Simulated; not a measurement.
# Calculated records

### Ti2ZnSi2, from a guessed structure to a relaxed one

It takes space group I4/mmm (No. 139, tetragonal). The conventional cell has a = 4.168 Å, b = 4.168 Å, c = 10.385 Å, α = 90.00°, β = 90.00°, γ = 90.00°. Zn has 8 Si at 3.16 Å and 8 Ti at 3.33 Å nearest. Nearest to Ti lie 4 Si at 2.54 Å and 4 Ti at 2.95 Å and 4 Zn at 3.33 Å. Nearest to Si lie 1 Si at 2.28 Å and 4 Ti at 2.54 Å. Farther neighbours are not listed.

```yaml
method: DFT, PBE, plane-wave PAW, files of the set soft_1, scalar-relativistic, no spin, cell and ions relaxed at zero pressure; PAW set soft_1 (and 1 further level or step)
program: unnamed code
settings_of_one_run: cutoff 420 eV, 10×10×10 k-mesh, Fermi-Dirac occupations, smearing width 0.05 eV, PAW set soft 1
cost: 2 runs, 44 s in all on 4 threads of Arm Neoverse V1, shared host (the runs of this entry)
notes: Bands cross the Fermi level, so it is a metal or semimetal at this level. The runs have no spin, and magnetism wasn’t tested.
space_group_relaxed: I4/mmm
conventional_cell: a = 4.168, b = 4.168, c = 10.385 Å; α = 90.0°, β = 90.0°, γ = 90.0°
volume_per_atom: 18.04 Å³ (guess 13.55)
```

Ti2ZnSi2 relaxes to I4/mmm with a = 4.168, b = 4.168 and c = 10.385 Å. The guessed volume was 25 % too small.

[Logs are printed without paths, hosts, clocks, repeated set-up lines and the standing remarks that a program may print on its own settings, such as how far it seeks lower states.]

[Hosts, paths, dates, database ids (printed as entryN), source tags and the programs' standing remarks are cut or masked in the printed files.]
